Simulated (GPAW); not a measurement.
Bi2Te2Se quintuple layer monolayer: work function by functional and basis. The cell holds 5 atoms: 2 Te, 2 Bi and 1 Se. Its edges and angles: a = 4.335 Å, b = 4.335 Å, c = 21.277 Å, α = 90.0°, β = 90.0°, γ = 120.0°. Vacuum lies along c. The calculation used GPAW, PAW setups; slab in vacuum (and 2 further levels or steps) in GPAW 26.7.0, with mode pw, cutoff 400 eV, PBE, k mesh (9, 9), fermi-dirac smearing, smearing width 0.05 eV, nbands 160, dipole on, probe 4.8 Å, vac 7 Å in one of its runs. The work function, both faces (Fermi level placed in the gap by the smearing) is 4.98 eV and the ionisation energy from the upper face (highest filled level on the mesh) is 5.50 eV. The electron affinity from the upper face (lowest empty Kohn-Sham level on the mesh) is 4.61 eV. The dipole along the normal is -4.0e-5 e Å, near the numerical noise. It took 10 runs, 11 min in all on 1 thread of Intel Xeon Gold 6455B (Sapphire Rapids), shared host (the runs of this entry). With plane waves and PBE the ionisation energy from the upper face is 5.50 eV and the Kohn-Sham electron affinity 4.61 eV. The levels nearest the Fermi level on the mesh lie 0.890 eV apart, so the slab is gapped there: the smearing puts the Fermi level inside the gap, and from either face the ionisation energy is the work function plus 0.52 eV. Both are Kohn-Sham levels on the mesh, and semilocal gaps are too small, so the affinity tends to come out too large and the ionisation energy too small. Work functions of a gapped slab move with the place of the Fermi level in the gap; over the runs without a planted fault the highest filled level on the mesh lies 5.32 (lcao) to 5.83 eV (vdW-DF2) under the upper vacuum level. The layer's cell and atoms come from the relaxation; spin-orbit coupling and temperature are left out.

```xyz
5
Lattice="4.3347 0.0000 0.0000 -2.1674 3.7540 0.0000 0.0000 0.0000 21.2772" Properties=species:S:1:pos:R:3
Te    0.0000    2.5026    7.0000
Bi    2.1674    1.2513    8.7671
Se    0.0000    0.0000   10.6386
Bi    0.0000    2.5026   12.5101
Te    2.1674    1.2513   14.2772
```

[Logs are printed without paths, hosts, clocks, repeated set-up lines and the standing remarks that a program may print on its own settings, such as how far it seeks lower states.]

[Hosts, paths, dates, database ids (printed as entryN), source tags and the programs' standing remarks are cut or masked in the printed files.]
